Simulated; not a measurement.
## Bands, cutoff and cost in G0W0 for TeAs2S2 (tetradymite) (R-3m)

How do accuracy and time trade against each other in G0W0 on TeAs2S2 (tetradymite) (R-3m)?

Method: G0W0 on PBE, plane waves, PAW.

The structure was built from a prototype and need not be the compound's stable phase.

## (1) Set-up

Symmetry: R-3m, No. 166, trigonal system. The conventional cell has a = 3.759 Å, b = 3.759 Å, c = 27.076 Å, α = 90.00°, β = 90.00°, γ = 120.00°. Nearest to As lie 3 S at 2.52 Å and 3 Te at 2.93 Å. Nearest to S lie 3 As at 2.52 Å. Te has 6 As at 2.93 Å nearest. Farther neighbours and most contacts between anions are not listed.

Structure file:

```cif
data_structure
_symmetry_space_group_name_H-M 'R-3m:H'
_symmetry_Int_Tables_number 166
_cell_length_a 3.7594
_cell_length_b 3.7594
_cell_length_c 27.0756
_cell_angle_alpha 90.000
_cell_angle_beta 90.000
_cell_angle_gamma 120.000
_cell_volume 331.40
loop_
_atom_site_label
_atom_site_type_symbol
_atom_site_symmetry_multiplicity
_atom_site_Wyckoff_symbol
_atom_site_fract_x
_atom_site_fract_y
_atom_site_fract_z
_atom_site_occupancy
As1 As 6 c 0.66667 0.33333 0.73917 1
S1 S 6 c 0.33333 0.66667 0.87986 1
Te1 Te 3 a 0.00000 0.00000 0.00000 1
```

The structure was relaxed with PBE-D3(BJ). The structure type comes from a generator and need not be one that this composition takes. The runs that relaxed it are not among those shown. Spin-orbit coupling is left out unless a step names it. The default PAW set here is soft_2. Its files were made with PBE.

## (2) 116 empty bands, screening to 60 eV

Now the one-shot GW correction: screening in the RPA, then the self-energy of the levels asked for.

The input, input.yaml:

```yaml
crystal:
  lattice:
    - [1.8797108042, 1.0852515388, 9.0251901195]
    - [-1.8797108042, 1.0852515388, 9.0251901195]
    - [0.0, -2.1705030777, 9.0251901195]
  atoms:
    - { symbol: As, position: [0.4058369195, 0.4058369195, 0.4058369195] }
    - { symbol: As, position: [0.5941630805, 0.5941630805, 0.5941630805] }
    - { symbol: S, position: [0.2131932066, 0.2131932066, 0.2131932066] }
    - { symbol: S, position: [0.7868067934, 0.7868067934, 0.7868067934] }
    - { symbol: Te, position: [0.0, 0.0, 0.0] }
kpoints:
  mp_grid: { grid: [6, 6, 6] }
hamiltonian:
  xc: pbe
scf:
  occupations: { method: fixed }
gw:
  n_empty_bands: 116
  ecut_chi: 60
  qp_bands: [v2, c2]
  qp_kpoints: band_edges
  screening: { model: contour_deformation }
```

Run with:

```bash
$ dft run input.yaml --threads 3 --pin off --max-ram 64512MiB --backend cuda --events-out ev --progress --plain --runs-dir out --devices 1 --max-vram 24GiB  # rebuilt from the run's record
```

Numbers of over 12 decimals in the logs are rounded to 6 here.

What it wrote:

```text
GPUs: using 1 of 1 available (devices: 1).
Engine: dft, x86_64-unknown-linux-gnu
Pseudopotentials: kind: paw
Pseudopotential: As, paw, valence charge 15, recommended cutoff 420 eV (normal), As.paw
Pseudopotential: S, paw, valence charge 6, recommended cutoff 420 eV (normal), S.paw
Pseudopotential: Te, paw, valence charge 16, recommended cutoff 420 eV (normal), Te.paw
Functional definition: PBE
  parameter kappa = 0.804
  parameter beta = 0.066725
  exchange = pbe_x(kappa = kappa, mu = beta*pi^2/3)
  correlation = pbe_c(beta = beta)
device memory: the entry about to start is reckoned to put 2.7 GiB on a device that reports 67.0 GiB free (of which the cap on the GPU budget leaves the run 24.0 GiB)
GPU FFT provider: cuFFT
GPU libraries: cuBLAS 13.8.2, cuFFT 12.4.0, cuSOLVER 12.3.4
Crystal: 5 atoms, lattice volume = 110.466 Å³
Basis set: ecut = 420 eV, 2167 PW (Γ)
Bands: 35, of which v1, the nominal top of the filled ones, is band 29 counted from 1 (28 counted from 0)
Symmetry: 12 space group operations
Space group: R-3m (ITA 166), of the structure as read, at distance tolerance 4.8e-5 Å
k-points: 32 of 216
Non-local potential: As, projectors of the file, l = 0: 2, l = 1: 2, l = 2: 3, l = 3: 1
Non-local potential: S, projectors of the file, l = 0: 2, l = 1: 2, l = 2: 2
Non-local potential: Te, projectors of the file, l = 0: 2, l = 1: 2, l = 2: 2, l = 3: 2
PAW form: soft (Blöchl's): semilocal exchange-correlation on the pseudo side does not see the compensation charge
PAW one-centre angular grid: As, 590 points (default); XC on 64 Gauss nodes
PAW one-centre angular grid: S, 110 points (default); XC on 64 Gauss nodes
PAW one-centre angular grid: Te, 590 points (default); XC on 64 Gauss nodes
Initial density: superposition of atomic densities (neutral atoms: chi_scale 0, normalization atom), corrected by the library's trained network
Initial wavefunctions: pseudopotential atomic-orbital guess
GPU buffer pool allocated for 262144 grid points (all kernels)
GPU transforms: local potential and band sums: pruned to the plane-wave sphere, on 64×64×64
Functional: x = pbe(κ = 0.804, μ = 0.219515), c = pbe(β = 0.066725)
SCF iter   1: F=—  HF=-18496.071465 eV  |F-HF|=—  |Δ(HF+E_count)|=         —  Δρ=3.41e-3  dr2=4.50e-2  ethr=1.77e-3  ⟨swp⟩=5.0  Hψ=4009  notcnv=0  defer=115
preconditioner: auto → Resta (q_TF=auto, 2.451 Å⁻¹)  ε∞=5.4  [insulator: Δε(μ)=0.843 eV  Ē_g=8.873 eV  n_scr=30 (ndim 8)  ℏωp=18.7 eV  f_vac=0.010  ε∞_Penn≈5.4]
SCF iter   2: F=—  HF=-18496.066284 eV  |F-HF|=—  |Δ(HF+E_count)|=   5.18e-3  Δρ=1.10e-3  dr2=3.68e-3  ethr=7.76e-5  ⟨swp⟩=2.7  Hψ=1489  notcnv=0  defer=126
SCF iter   3: F=—  HF=-18496.066162 eV  |F-HF|=—  |Δ(HF+E_count)|=   1.21e-4  Δρ=6.50e-4  dr2=4.11e-4  ethr=6.35e-6  ⟨swp⟩=2.0  Hψ=1308  notcnv=0  defer=125
SCF iter   4: F=—  HF=-18496.066400 eV  |F-HF|=—  |Δ(HF+E_count)|=   2.37e-4  Δρ=1.15e-4  dr2=1.80e-5  ethr=7.08e-7  ⟨swp⟩=2.0  Hψ=1603  notcnv=0  defer=125
SCF iter   5: F=—  HF=-18496.066409 eV  |F-HF|=—  |Δ(HF+E_count)|=   9.92e-6  Δρ=4.43e-5  dr2=2.95e-6  ethr=3.10e-8  ⟨swp⟩=2.0  Hψ=2016  notcnv=0  defer=66
SCF iter   6: F=—  HF=-18496.066412 eV  |F-HF|=—  |Δ(HF+E_count)|=   2.40e-6  Δρ=1.51e-5  dr2=2.91e-7  ethr=5.08e-9  ⟨swp⟩=2.0  Hψ=1851  notcnv=0  defer=69
SCF iter   7: F=-18496.066412 eV  HF=-18496.066412 eV  |F-HF|=6.85e-9  |Δ(HF+E_count)|=   4.08e-7  Δρ=5.75e-6  dr2=5.18e-8  ethr=1.72e-10  ⟨swp⟩=8.3  Hψ=4861  notcnv=0
SCF 1 converged in 7 iterations: F = -18496.066412 eV  dr2 = 5.18e-8
  greatest PAW one-centre occupation: 0.999 electrons in one spin orbital (limit 2), on the As atom at site 1 (counted from 0), in its partial waves of l = 2
device memory: the entry about to start is reckoned to put 2.9 GiB (of the 3.1 GiB reckoned in all, the device holds 0.2 GiB already) on a device that reports 66.8 GiB free (of which the cap on the GPU budget leaves the run 23.8 GiB)
NSCF: frozen V_eff on 32 k-points, pencils in batches of 32, up to order 140
the band table was solved once the SCF had ended and its energy, with any forces and stress, was formed, with the checks that follow a solve (4717 applications of the Hamiltonian). They found nothing against the state; the energy, forces and stress were not computed again (output.eigenvalues in the input reference)
device memory: the entry about to start is reckoned to put 4.1 GiB on a device that reports 67.4 GiB free (of which the cap on the GPU budget leaves the run 24.0 GiB)
NSCF: frozen V_eff on 32 k-points
G₀W₀ screening: q 1/32
[... further progress lines ...]
device memory: the entry about to start is reckoned to put 1.3 GiB on a device that reports 78.4 GiB free (of which the cap on the GPU budget leaves the run 24.0 GiB)
NSCF: frozen V_eff on 1 k-points
device memory: the entry about to start is reckoned to put 1.3 GiB on a device that reports 78.4 GiB free (of which the cap on the GPU budget leaves the run 24.0 GiB)
NSCF: frozen V_eff on 1 k-points
device memory: the entry about to start is reckoned to put 1.3 GiB on a device that reports 78.4 GiB free (of which the cap on the GPU budget leaves the run 24.0 GiB)
NSCF: frozen V_eff on 1 k-points
SCF converged after 7 iterations
Free energy (F): -18496.066412 eV
Harris-Foulkes:  -18496.066412 eV  (|F-HF|=6.85e-9)
Internal energy: -18496.066412 eV  (E = F + TS)
E sigma→0 (E₀):  -18496.066412 eV
Fermi energy:    8.963115 eV
--- Per-component energies (eV) ---
  E_band       = -738.641116
  E_kinetic    = 595.551150
  E_local      = -5947.251449  (includes V_loc(G=0)·N_el)
  E_nonlocal   = -1593.750171
  E_hartree    = 3282.631800
  E_xc         = -476.362686
  E_vxc        = -436.525537  (∫ρ·V_xc dr)
  E_paw        = -9530.734305  (= ΣΔE_a)
  E_vpaw       = 78.074504  (= ΣTr[D̂ρ^β])
  E_aug_tail   = -0.000163  (compensation charges beyond the density's cutoff)
  E_ewald      = -4826.150587
  E_smearing   = -0.000000  (= −TS)
  E_closure    = -0.000000  (closes the sum)
  Σ components = -18496.066412   (vs F -18496.066412, Δ=0.00e0)
--- Band table (eV; the first three rows and the last of 32) ---
  k-point 0: bands = [... 25 lower, 6.9075, 8.7926, 8.7926, 8.9242, 9.8964, 9.8964, 9.9590, 11.7132, ... 2 higher]
  k-point 1: bands = [... 25 lower, 7.8336, 7.9512, 8.5842, 8.7288, 10.1914, 10.6605, 10.6784, 11.7972, ... 2 higher]
  k-point 2: bands = [... 25 lower, 6.4847, 7.5875, 8.3357, 8.5000, 10.0042, 10.7681, 11.2914, 12.3376, ... 2 higher]
  k-point 31: bands = [... 25 lower, 7.5142, 8.6816, 8.6816, 8.9062, 9.9304, 10.2162, 10.2162, 11.4042, ... 2 higher]
--- G₀W₀: contour deformation, 7 samples at zero and on the imaginary axis and 1 off it, 216 q-points, 116 empty bands' worth ---
  eigenvalues of the whole cell's RPA ε∞ on this k-mesh (on a slab, of 1 + 4πα/V) = 21.0313, 47.4041, 47.4041; static W/v taken at q = 0 is -0.003499
  gw.qp_kpoints: band_edges: 24 of 32 stored k-points solved, in 1 pass; an edge of the gap read off the rows below is read off those points alone
    valence top: of the k-points left out ik 11 came nearest to being solved in a further pass, in band 29 (counted from 1, as in the quasiparticle table): it holds the edge there only if its correction is more favourable than any solved in that band by at least 0.564 eV; those differ by 0.232 eV
    conduction bottom: of the k-points left out ik 22 came nearest to being solved in a further pass, in band 30 (counted from 1, as in the quasiparticle table): it holds the edge there only if its correction is more favourable than any solved in that band by at least 0.514 eV; those differ by 0.108 eV
    ik  band        ε_KS         Σx   Σc(E_QP)       V_xc       Z   E_QP_lin       E_QP  E_QP is
     0    28      8.7926   -15.4773     1.0484   -14.5064  0.7508     8.8699     8.8701  root
     0    29      8.9242   -16.4350     1.1000   -15.5773  0.7282     9.1655     9.1664  root
     0    30      9.8964   -11.1387    -2.6325   -14.0949  0.7491    10.2217    10.2201  root
     0    31      9.8964   -11.1387    -2.6325   -14.0949  0.7491    10.2217    10.2201  root
     1    28      8.5842   -15.8062     1.3211   -14.5637  0.7445     8.6627     8.6629  root
     1    29      8.7288   -16.4968     1.1828   -15.5209  0.7383     8.9350     8.9358  root
     1    30     10.1914   -11.3446    -2.9905   -14.7056  0.7401    10.5661    10.5619  root
     1    31     10.6605   -11.4396    -2.9991   -14.8105  0.7347    11.0361    11.0322  root
     2    28      8.3357   -16.0779     1.5564   -14.5796  0.7410     8.3937     8.3938  root
     2    29      8.5000   -16.0300     1.0917   -15.1284  0.7355     8.6895     8.6902  root
     2    30     10.0042   -10.4646    -3.1286   -13.9311  0.7540    10.3442    10.3420  root
     2    31     10.7681   -11.0281    -3.1014   -14.4913  0.7379    11.1333    11.1299  root
     3    28      8.1941   -16.1096     1.6362   -14.5191  0.7390     8.2398     8.2399  root
     3    29      8.4576   -15.9885     1.1525   -15.0020  0.7346     8.6230     8.6236  root
     3    30      9.7809   -10.4156    -3.0647   -13.8085  0.7592    10.1108    10.1091  root
     3    31     10.6632   -10.8772    -3.0477   -14.2736  0.7421    11.0145    11.0118  root
     4    28      8.5740   -15.7329     1.3071   -14.4997  0.7446     8.6479     8.6480  root
     4    29      8.7978   -16.3329     1.1388   -15.3937  0.7396     8.9968     8.9974  root
     4    30     10.0691   -11.6858    -2.8145   -14.8752  0.7442    10.4472    10.4440  root
     4    31     10.5614   -11.4868    -2.9000   -14.7544  0.7383    10.9326    10.9290  root
     5    28      8.5347   -16.0744     1.2025   -15.0413  0.7394     8.7037     8.7042  root
     5    29      8.7469   -16.0967     1.0930   -15.1741  0.7408     8.9169     8.9174  root
     5    30     10.1375   -11.3006    -2.8083   -14.4468  0.7488    10.4776    10.4754  root
     5    31     10.7960   -10.9448    -3.2618   -14.6012  0.7382    11.1943    11.1906  root
[...]
29    28      8.7065   -15.8505     1.2654   -14.6663  0.7474     8.7876     8.7877  root
    29    29      8.9631   -15.9497     0.8362   -15.3474  0.7365     9.1963     9.1970  root
    29    30      9.8006   -11.6528    -2.7567   -14.7821  0.7546    10.1755    10.1733  root
    29    31     10.3108   -11.2806    -2.8073   -14.4425  0.7443    10.6679    10.6654  root
    31    28      8.6816   -15.3537     1.0687   -14.3612  0.7487     8.7577     8.7578  root
    31    29      8.9062   -17.3041     1.5376   -16.0057  0.7246     9.1444     9.1454  root
    31    30      9.9304   -10.8326    -3.2730   -14.4958  0.7586    10.3238    10.3206  root
    31    31     10.2162   -11.2746    -2.8156   -14.4322  0.7423    10.5610    10.5583  root
```

It took 59 s on 1 × NVIDIA H100 80GB HBM3 (shared by 3 runs) with 3 threads of AMD EPYC 7R13 (Zen 3), shared host; peak memory 1.4 GiB; 1.8 min of CPU time.

This step gave:

- bands summed: 145
- RPA ε∞ on this mesh (eigenvalues): 21.03, 47.40, 47.40
- plane waves in the screening matrix: 125
- q-points in the mesh: 216
- G0W0 gap on the mesh: 0.8932 eV
- k of the valence top: 0.3333, 0.3333, -0.5
- k of the conduction bottom: 0, 0, -0.5
- starting gap on the mesh: 0.8178 eV
- Z at the valence top: 0.7358
- Z at the conduction bottom: 0.7592
- least direct G0W0 gap on the computed points: 0.9763 eV

The gap on the mesh goes from 0.82 eV to 0.89 eV, a correction of +0.08 eV. Between the two edge states, bare exchange in place of the xc potential would open the gap by 4.08 eV, and correlation takes back 4.01 eV.

## (3) 329 empty bands, screening to 120 eV

Bands and screening cutoff are moved together, since each hides the error of the other.

Edit input.yaml of step 2 so:

```diff
@@ -18,4 +18,4 @@
 gw:
-  n_empty_bands: 116
-  ecut_chi: 60
+  n_empty_bands: 329
+  ecut_chi: 120
   qp_bands: [v2, c2]
```

What it wrote:

```text
GPUs: using 1 of 1 available (devices: 1).
[...]
GPU FFT provider: cuFFT
GPU libraries: cuBLAS 13.8.2, cuFFT 12.4.0, cuSOLVER 12.3.4
Crystal: 5 atoms, lattice volume = 110.466 Å³
Basis set: ecut = 420 eV, 2167 PW (Γ)
Bands: 35, of which v1, the nominal top of the filled ones, is band 29 counted from 1 (28 counted from 0)
Symmetry: 12 space group operations
[...]
k-points: 32 of 216
[...]
GPU buffer pool allocated for 262144 grid points (all kernels)
[...]
SCF iter   1: F=—  HF=-18496.071465 eV  |F-HF|=—  |Δ(HF+E_count)|=         —  Δρ=3.41e-3  dr2=4.50e-2  ethr=1.77e-3  ⟨swp⟩=5.0  Hψ=4009  notcnv=0  defer=115
[...]
SCF iter   7: F=-18496.066412 eV  HF=-18496.066412 eV  |F-HF|=6.85e-9  |Δ(HF+E_count)|=   4.08e-7  Δρ=5.75e-6  dr2=5.18e-8  ethr=1.72e-10  ⟨swp⟩=8.3  Hψ=4861  notcnv=0
SCF 1 converged in 7 iterations: F = -18496.066412 eV  dr2 = 5.18e-8
[...]
NSCF: frozen V_eff on 32 k-points, pencils in batches of 32, up to order 140
[...]
NSCF: frozen V_eff on 32 k-points
G₀W₀ screening: q 1/32
[... further progress lines ...]
[...]
SCF converged after 7 iterations
Free energy (F): -18496.066412 eV
[...]
Internal energy: -18496.066412 eV  (E = F + TS)
E sigma→0 (E₀):  -18496.066412 eV
Fermi energy:    8.963115 eV
[...]
--- Band table (eV; the first three rows and the last of 32) ---
  k-point 0: bands = [... 25 lower, 6.9075, 8.7926, 8.7926, 8.9242, 9.8964, 9.8964, 9.9590, 11.7132, ... 2 higher]
  k-point 1: bands = [... 25 lower, 7.8336, 7.9512, 8.5842, 8.7288, 10.1914, 10.6605, 10.6784, 11.7972, ... 2 higher]
  k-point 2: bands = [... 25 lower, 6.4847, 7.5875, 8.3357, 8.5000, 10.0042, 10.7681, 11.2914, 12.3376, ... 2 higher]
  k-point 31: bands = [... 25 lower, 7.5142, 8.6816, 8.6816, 8.9062, 9.9304, 10.2162, 10.2162, 11.4042, ... 2 higher]
[...]
bands read: the sum over 358 bands ends inside a degenerate multiplet in 1 slot, whose members it reads at an even weight; the widest, k=26: bands 358 to 359 (counted from 1) at 1/2 each
[...]
0    28      8.7926   -15.4773     0.6801   -14.5064  0.7474     8.5003     8.5018  root
     0    29      8.9242   -16.4350     0.7308   -15.5773  0.7217     8.7969     8.7972  root
     0    30      9.8964   -11.1387    -2.9670   -14.0949  0.7451     9.8856     9.8856  root
     0    31      9.8964   -11.1387    -2.9670   -14.0949  0.7451     9.8856     9.8856  root
     1    28      8.5842   -15.8062     0.9586   -14.5637  0.7408     8.2986     8.3004  root
     1    29      8.7288   -16.4968     0.7930   -15.5209  0.7329     8.5453     8.5460  root
     1    30     10.1914   -11.3446    -3.3418   -14.7056  0.7349    10.2107    10.2107  root
     1    31     10.6605   -11.4396    -3.3521   -14.8105  0.7298    10.6793    10.6793  root
[...]
31    28      8.6816   -15.3537     0.7073   -14.3612  0.7455     8.3948     8.3964  root
    31    29      8.9062   -17.3041     1.1509   -16.0057  0.7178     8.7583     8.7587  root
    31    30      9.9304   -10.8326    -3.6417   -14.4958  0.7550     9.9518     9.9518  root
    31    31     10.2162   -11.2746    -3.1566   -14.4322  0.7378    10.2173    10.2173  root
```

The job ended after 2.6 min (1 × NVIDIA H100 80GB HBM3 (shared by 3 runs) with 3 threads; peak memory 2.2 GiB; 4.7 min of CPU time).

Numbers from this step:

```
bands summed                                 : 358
RPA ε∞ on this mesh (eigenvalues)            : 20.96, 46.45, 46.45
plane waves in the screening matrix          : 341
q-points in the mesh                         : 216
G0W0 gap on the mesh                         : 0.9559 eV
k of the valence top                         : 0.3333, 0.3333, -0.5
k of the conduction bottom                   : 0, 0, -0.5
starting gap on the mesh                     : 0.8178 eV
Z at the valence top                         : 0.7297
Z at the conduction bottom                   : 0.7555
least direct G0W0 gap on the computed points : 0.9827 eV
```

Against the run with 6×6×6 mesh, 116 empty bands, screening to 60 eV, the gap moves by +0.06 eV.

## (4) 709 empty bands, screening to 200 eV

Edit input.yaml of step 3 so:

```diff
@@ -18,4 +18,4 @@
 gw:
-  n_empty_bands: 329
-  ecut_chi: 120
+  n_empty_bands: 709
+  ecut_chi: 200.0
   qp_bands: [v2, c2]
```

What it wrote:

```text
GPUs: using 1 of 1 available (devices: 1).
[...]
GPU FFT provider: cuFFT
GPU libraries: cuBLAS 13.8.2, cuFFT 12.4.0, cuSOLVER 12.3.4
Crystal: 5 atoms, lattice volume = 110.466 Å³
Basis set: ecut = 420 eV, 2167 PW (Γ)
Bands: 35, of which v1, the nominal top of the filled ones, is band 29 counted from 1 (28 counted from 0)
Symmetry: 12 space group operations
[...]
k-points: 32 of 216
[...]
1    31     10.6605   -11.4396    -3.5032   -14.8105  0.7290    10.5286    10.5281  root
[...]
31    28      8.6816   -15.3537     0.5738   -14.3612  0.7450     8.2591     8.2629  root
    31    29      8.9062   -17.3041     0.9660   -16.0057  0.7166     8.5713     8.5738  root
    31    30      9.9304   -10.8326    -3.7910   -14.4958  0.7545     9.8029     9.8026  root
    31    31     10.2162   -11.2746    -3.3004   -14.4322  0.7372    10.0738    10.0734  root
[key lines of the parts left out:]
SCF converged after 7 iterations
Free energy (F): -18496.066412 eV
Fermi energy:    8.963115 eV
```

It took 5.4 min on 1 × NVIDIA H100 80GB HBM3 (shared by 3 runs) with 3 threads; peak memory 4.9 GiB; 10 min of CPU time.

This step gave:

```
bands summed                                 : 738
RPA ε∞ on this mesh (eigenvalues)            : 20.95, 46.37, 46.37
plane waves in the screening matrix          : 747
G0W0 gap on the mesh                         : 0.9916 eV
k of the valence top                         : 0.3333, -0.5, -0.5
k of the conduction bottom                   : 0, 0, -0.5
starting gap on the mesh                     : 0.8178 eV
least direct G0W0 gap on the computed points : 0.9989 eV
```

Against the run with 6×6×6 mesh, 329 empty bands, screening to 120 eV, the gap moves by +0.04 eV.

[end of part 1 of 2]

[Paths, hosts, dates, memory and timing lines, banners, echoed tables and standing remarks are left out of the program output.]

[Logs are printed without paths, hosts, clocks, repeated set-up lines and the standing remarks that a program may print on its own settings, such as how far it seeks lower states.]

[Runs of the session that timed out or met a known fault of the program may be left out.]

[Cells called generated may have been cut or substituted from an entry of the Crystallography Open Database or the Materials Project.]

[Hosts, paths, dates, database ids (printed as entryN), source tags and the programs' standing remarks are cut or masked in the printed files.]
